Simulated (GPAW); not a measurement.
**puckered GeSe monolayer: simulated STM images**

What would a tunnelling microscope show on puckered GeSe monolayer?

Method: GPAW, PAW setups; layer in a repeated cell with vacuum, relaxation of atoms and in-plane cell, in the first sound run; inputs show where later runs differ, in GPAW 26.7.0.

Most raw output is cut from this account.

### 1. Set-up

The cell holds 4 atoms: 2 Ge and 2 Se. Its edges and angles: a = 4.260 Å, b = 3.980 Å, c = 16.596 Å, α = 90.0°, β = 90.0°, γ = 90.0°. Vacuum lies along c.

### 2. Relaxing the atoms

Forces are removed first; all later runs use this geometry.

Input file run.py:

```python
import json
import numpy as np
from ase import Atoms
from ase.filters import FrechetCellFilter
from ase.optimize import BFGS
from gpaw import GPAW, PW

slab = Atoms(
    ['Ge', 'Se', 'Se', 'Ge'],
    positions=[
        [0.25560, 0.00000, 7.00000],
        [1.87440, 1.99000, 7.10000],
        [4.00440, 0.00000, 9.49600],
        [2.38560, 1.99000, 9.59600]],
    cell=[[4.26, 0.0, 0.0], [0.0, 3.98, 0.0], [0.0, 0.0, 16.596]],
    pbc=[True, True, True])

slab.calc = GPAW(mode=PW(600), xc='PBE', kpts={'size': (7, 7, 1), 'gamma': True},
                 occupations={'name': 'fermi-dirac', 'width': 0.05}, nbands='200%',
                 convergence={'density': 1e-05}, maxiter=200,
                 symmetry={'tolerance': 1e-3}, txt='slab.txt')
result = {}
# The in-plane cell is free; stress needs a cell that repeats along all three vectors
path = []
opt = BFGS(FrechetCellFilter(slab, mask=[1, 1, 0, 0, 0, 1]), maxstep=0.2)
opt.attach(lambda: path.append((slab.get_potential_energy(), slab.positions.tolist(), slab.get_forces().tolist())))
result['relaxed'] = bool(opt.run(fmax=0.02, steps=45))
result['path'] = path
result['cell'] = slab.cell.tolist()
print('in-plane lattice', slab.cell.cellpar().round(4)[[0, 1, 5]])
energy = slab.get_potential_energy()
fermi = slab.calc.get_fermi_level()
v = slab.calc.get_electrostatic_potential().mean((0, 1)) - fermi
n = slab.calc.get_pseudo_density().mean((0, 1))
L = slab.cell[2, 2]
z = np.arange(len(v)) * L / len(v)
low, high = slab.positions[:, 2].min(), slab.positions[:, 2].max()
below, above = np.interp([low - 4.8, high + 4.8], z, v)
slopes = [np.interp(x, z, np.gradient(v, z)) for x in (low - 4.8, high + 4.8)]
eps = np.array([[slab.calc.get_eigenvalues(k, s) for k in range(len(slab.calc.get_ibz_k_points()))]
                for s in range(slab.calc.get_number_of_spins())]) - fermi
top, bottom = eps[eps < 0].max(), eps[eps > 0].min()
dipole = slab.get_dipole_moment()[2]
print(f'energy {energy:.4f} eV, Fermi level {fermi:.4f} eV, dipole {dipole:.5f} e A')
print(f'potential 4.8 A off the faces, from the Fermi level: lower {below:.4f} eV, upper {above:.4f} eV')
print(f'slope of the potential there: lower {slopes[0]:.5f}, upper {slopes[1]:.5f} eV/A')
print(f'nearest levels on the mesh: {top:.4f} and {bottom:.4f} eV')
print('magnetic moment', round(slab.get_magnetic_moment(), 3))
result.update(energy=energy, fermi=fermi, dipole=dipole, below=below, above=above, slopes=slopes, edges=[top, bottom],
              z=z.tolist(), v=v.tolist(), n=n.tolist(), positions=slab.positions.tolist(),
              forces=slab.get_forces(apply_constraint=False).tolist(), moments=slab.get_magnetic_moments().tolist())
json.dump(result, open('result.json', 'w'))
```

Command:

```bash
> OMP_NUM_THREADS=1 OPENBLAS_NUM_THREADS=1 python run.py
```

It took 13 min on 1 thread of Arm Neoverse V2, shared host; peak memory 0.43 GiB.

Numbers from this step:

```
dipole along the normal                    : 0.001139 e·Å
levels nearest the Fermi level on the mesh : -0.6056, 0.6391 eV from the Fermi level
```

Electrostatic potential energy of an electron (without an applied field's), less the Fermi level, planar mean against z:

```csv
z (Å),"electrostatic potential energy of an electron (without an applied field's), less the Fermi level, planar mean (eV)"
0.0,3.99
0.5,3.99
1.0,3.99
1.5,3.99
2.0,3.99
2.5,3.99
3.0,3.99
3.5,3.99
4.0,3.98
4.5,3.96
5.0,3.85
5.5,3.38
6.0,1.33
6.5,-6.76
7.0,-21.1
7.5,-9.40
8.0,-0.157
8.5,0.510
9.0,-6.70
9.5,-20.8
10.0,-9.68
10.5,0.470
11.0,3.18
11.5,3.81
12.0,3.95
12.5,3.98
13.0,3.99
13.5,3.99
14.0,3.99
14.5,3.99
15.0,3.99
15.5,3.99
16.0,3.99
16.5,3.99
```

Pseudo valence density, planar mean against z:

```csv
z (Å),"pseudo valence density, planar mean (e/Å³)"
0.00,-1.1e-6
0.52,1.1e-6
0.86,1.0e-6
1.38,-5.3e-7
1.73,0
2.25,2.4e-6
2.59,5.7e-6
3.11,2.6e-5
3.63,1.1e-4
3.98,3.2e-4
4.49,0.00147
4.84,0.00411
5.36,0.0194
5.70,0.0535
6.22,0.209
6.74,0.328
7.09,0.123
7.61,0.317
7.95,0.188
8.47,0.155
8.82,0.248
9.34,0.242
9.68,0.176
10.20,0.299
10.72,0.0869
11.06,0.0324
11.58,0.00688
11.93,0.00245
12.45,5.3e-4
12.79,1.9e-4
13.31,4.2e-5
13.83,9.8e-6
14.18,3.5e-6
14.69,1.3e-6
15.04,9.8e-7
15.56,-8.1e-7
15.90,-9.7e-7
16.42,1.1e-6
```

The relaxation lowered the energy of the cell by 0.0882 eV (energies extrapolated to zero smearing; the optimiser's log prints free energies). The largest force left on a free atom is 0.0073 eV/Å.

### 3. Plane waves, PBE

The work function is the vacuum plateau of the electrostatic potential less the Fermi level; a dipole layer lets the two faces have plateaus of their own.

This step: GPAW, PAW setups; slab in vacuum (GPAW 26.7.0).

Input file run.py:

```python
import json
import numpy as np
from ase import Atoms
from ase.dft.stm import STM
from gpaw import GPAW, PW

slab = Atoms(
    ['Ge', 'Se', 'Se', 'Ge'],
    positions=[
        [0.17928, 0.00000, 7.09717],
        [1.94743, 1.98916, 7.00000],
        [4.07421, 0.00000, 9.61104],
        [2.30606, 1.98916, 9.51382]],
    cell=[[4.25356, -0.0, 0.0], [0.0, 3.97833, 0.0], [0.0, 0.0, 16.611]],
    pbc=[True, True, False])

slab.calc = GPAW(mode=PW(400), xc='PBE', kpts={'size': (7, 7, 1), 'gamma': True},
                 occupations={'name': 'fermi-dirac', 'width': 0.05}, nbands='200%',
                 convergence={'density': 1e-05}, maxiter=200,
                 poissonsolver={'dipolelayer': 'xy'},
                 symmetry={'tolerance': 1e-3}, txt='slab.txt')
result = {}
energy = slab.get_potential_energy()
fermi = slab.calc.get_fermi_level()
v = slab.calc.get_electrostatic_potential().mean((0, 1)) - fermi
n = slab.calc.get_pseudo_density().mean((0, 1))
L = slab.cell[2, 2]
z = np.arange(len(v)) * L / len(v)
low, high = slab.positions[:, 2].min(), slab.positions[:, 2].max()
below, above = np.interp([low - 4.8, high + 4.8], z, v)
slopes = [np.interp(x, z, np.gradient(v, z)) for x in (low - 4.8, high + 4.8)]
eps = np.array([[slab.calc.get_eigenvalues(k, s) for k in range(len(slab.calc.get_ibz_k_points()))]
                for s in range(slab.calc.get_number_of_spins())]) - fermi
top, bottom = eps[eps < 0].max(), eps[eps > 0].min()
dipole = slab.get_dipole_moment()[2]
print(f'energy {energy:.4f} eV, Fermi level {fermi:.4f} eV, dipole {dipole:.5f} e A')
print(f'potential 4.8 A off the faces, from the Fermi level: lower {below:.4f} eV, upper {above:.4f} eV')
print(f'slope of the potential there: lower {slopes[0]:.5f}, upper {slopes[1]:.5f} eV/A')
print(f'nearest levels on the mesh: {top:.4f} and {bottom:.4f} eV')
print('magnetic moment', round(slab.get_magnetic_moment(), 3))
result.update(energy=energy, fermi=fermi, dipole=dipole, below=below, above=above, slopes=slopes, edges=[top, bottom],
              z=z.tolist(), v=v.tolist(), n=n.tolist(), positions=slab.positions.tolist(),
              forces=slab.get_forces(apply_constraint=False).tolist(), moments=slab.get_magnetic_moments().tolist())

# Images need the states of the whole zone, up to time reversal
slab.calc = slab.calc.fixed_density(symmetry={'point_group': False}, txt='states.txt', nbands='260%',
                                    convergence={'bands': 'CBM+0.8'})
stm = STM(slab)
result['stm'] = []
for bias in [-0.5, 0.5]:
    height = high + 3.5
    current = stm.get_averaged_current(bias, height)
    x, y, h = stm.scan(bias, current)
    i, f = divmod(height / L * stm.ldos.shape[2], 1)
    I = abs((1 - f) * stm.ldos[:, :, int(i)] + f * stm.ldos[:, :, int(i) + 1])
    print(f'bias {bias} V: mean current at 3.5 A {current:.4e}, corrugation {np.ptp(h):.4f} A')
    result['stm'].append(dict(bias=bias, current=current, h=(h - high).tolist(), I=I.tolist()))
json.dump(result, open('result.json', 'w'))
```

Wall time 43 s (1 thread); peak memory 0.32 GiB.

Numbers from this step:

```
dipole along the normal                    : 0.001147 e·Å
levels nearest the Fermi level on the mesh : -0.6061, 0.6396 eV from the Fermi level
upper work function                        : 3.990 eV
lower work function                        : 3.989 eV
upper ionisation energy                    : 4.596 eV
```

The electrostatic potential energy of an electron (without an applied field's), less the Fermi level, planar mean by z:

z (Å), electrostatic potential energy of an electron (without an applied field's), less the Fermi level, planar mean (eV) and a bar from the least value:
```
      0.0        4.0 ##############################
      0.5        4.0 ##############################
      1.0        4.0 ##############################
      1.5        4.0 ##############################
      2.0        4.0 ##############################
      2.5        4.0 ##############################
      3.0        4.0 ##############################
      3.5        4.0 ##############################
      4.0        4.0 ##############################
      4.5        4.0 ##############################
      5.0        3.9 ##############################
      5.5        3.4 #############################
      6.0        1.4 ###########################
      6.5       -6.6 #################
      7.0      -20.8 
      7.5       -9.6 ##############
      8.0       -0.2 #########################
      8.5        0.6 ##########################
      9.0       -6.6 #################
      9.5      -20.6 
     10.0       -9.9 #############
     10.5        0.4 ##########################
     11.0        3.2 #############################
     11.5        3.8 ##############################
     12.0        3.9 ##############################
     12.5        4.0 ##############################
     13.0        4.0 ##############################
     13.5        4.0 ##############################
     14.0        4.0 ##############################
     14.5        4.0 ##############################
     15.0        4.0 ##############################
     15.5        4.0 ##############################
     16.0        4.0 ##############################
     16.5        4.0 ##############################
```

The pseudo valence density, planar mean by z:

z (Å), pseudo valence density, planar mean (e/Å³) and a bar from the least value:
```
     0.00      0.000 
     0.62      0.000 
     1.04      0.000 
     1.66      0.000 
     2.28      0.000 
     2.91      0.000 
     3.32      0.000 
     3.95      0.000 
     4.57      0.002 
     5.19      0.011 #
     5.61      0.039 ###
     6.23      0.209 ##################
     6.85      0.241 #####################
     7.27      0.242 #####################
     7.89      0.209 ##################
     8.51      0.160 ##############
     9.14      0.340 ##############################
     9.55      0.117 ##########
    10.17      0.315 ############################
    10.80      0.071 ######
    11.21      0.021 ##
    11.84      0.003 
    12.46      0.001 
    13.08      0.000 
    13.50      0.000 
    14.12      0.000 
    14.74      0.000 
    15.37      0.000 
    15.78      0.000 
    16.40      0.000
```

The layer is gapped, so the Fermi level lies somewhere inside the gap, set by smearing and numerics, and these work functions are no property of the material; the band edges below the vacuum level are. The potential is flat to 2.9e-4 eV/Å where it is read, so the vacuum is wide enough. At -0.5 and 0.5 V the search found no usable constant-current contour near the set height, since the window lies inside the gap and carries no current, so the printed corrugation is no image; it is left out.

### 4. A changed run

One more run, with changed settings.

run.py, as its differences from that of step 3:

```diff
@@ -3,3 +3,2 @@
 from ase import Atoms
-from ase.dft.stm import STM
 from gpaw import GPAW, PW
@@ -16,5 +15,5 @@
 
-slab.calc = GPAW(mode=PW(400), xc='PBE', kpts={'size': (7, 7, 1), 'gamma': True},
+slab.calc = GPAW(mode=PW(140), xc='PBE', kpts={'size': (7, 7, 1), 'gamma': True},
                  occupations={'name': 'fermi-dirac', 'width': 0.05}, nbands='200%',
-                 convergence={'density': 1e-05}, maxiter=200,
+                 convergence={'density': 1e-05}, maxiter=75,
                  poissonsolver={'dipolelayer': 'xy'},
@@ -43,16 +42,2 @@
               forces=slab.get_forces(apply_constraint=False).tolist(), moments=slab.get_magnetic_moments().tolist())
-
-# Images need the states of the whole zone, up to time reversal
-slab.calc = slab.calc.fixed_density(symmetry={'point_group': False}, txt='states.txt', nbands='260%',
-                                    convergence={'bands': 'CBM+0.8'})
-stm = STM(slab)
-result['stm'] = []
-for bias in [-0.5, 0.5]:
-    height = high + 3.5
-    current = stm.get_averaged_current(bias, height)
-    x, y, h = stm.scan(bias, current)
-    i, f = divmod(height / L * stm.ldos.shape[2], 1)
-    I = abs((1 - f) * stm.ldos[:, :, int(i)] + f * stm.ldos[:, :, int(i) + 1])
-    print(f'bias {bias} V: mean current at 3.5 A {current:.4e}, corrugation {np.ptp(h):.4f} A')
-    result['stm'].append(dict(bias=bias, current=current, h=(h - high).tolist(), I=I.tolist()))
 json.dump(result, open('result.json', 'w'))
```

Run time: 5.6 s. Hardware: 1 thread; peak memory 0.13 GiB.

The run finished. A setting was moved off its sound value on purpose, so it serves as a test and not as the result.

The fault put into the input: a cutoff far too low (ecut = 140).

Side by side:

| quantity | this run | sound run | difference |
| --- | --- | --- | --- |
| upper work function (eV) | 3.9867 | 3.9895 | -0.00282 |
| lower work function (eV) | 3.9866 | 3.9894 | -0.00285 |
| upper ionisation energy (eV) | 4.6037 | 4.5956 | 0.00808 |

### 5. Outcome

```yaml
work_function_both_faces_fermi_level_placed_in_the_gap_by_the_smearing: 3.99 eV
ionisation_energy_from_the_upper_face_highest_filled_level_on_the_mesh: 4.60 eV
electron_affinity_from_the_upper_face_lowest_empty_kohn_sham_level_on_the_mesh: 3.35 eV
dipole_along_the_normal: 0.0011 e Å, near the numerical noise
```

What this shows: With plane waves and PBE the ionisation energy from the upper face is 4.60 eV and the Kohn-Sham electron affinity 3.35 eV. The levels nearest the Fermi level on the mesh lie 1.25 eV apart, so the slab is gapped there: the smearing puts the Fermi level inside the gap, and from either face the ionisation energy is the work function plus 0.61 eV. Both are Kohn-Sham levels on the mesh, and semilocal gaps are too small, so the affinity tends to come out too large and the ionisation energy too small. The small printed dipole stands for a step of -12 meV from the lower to the upper face, and the probes find 0.073 meV; values this small are near the numerical noise of both. The layer's cell and atoms come from the relaxation; spin-orbit coupling and temperature are left out.

[Logs are printed without paths, hosts, clocks, repeated set-up lines and the standing remarks that a program may print on its own settings, such as how far it seeks lower states.]

[Hosts, paths, dates, database ids (printed as entryN), source tags and the programs' standing remarks are cut or masked in the printed files.]
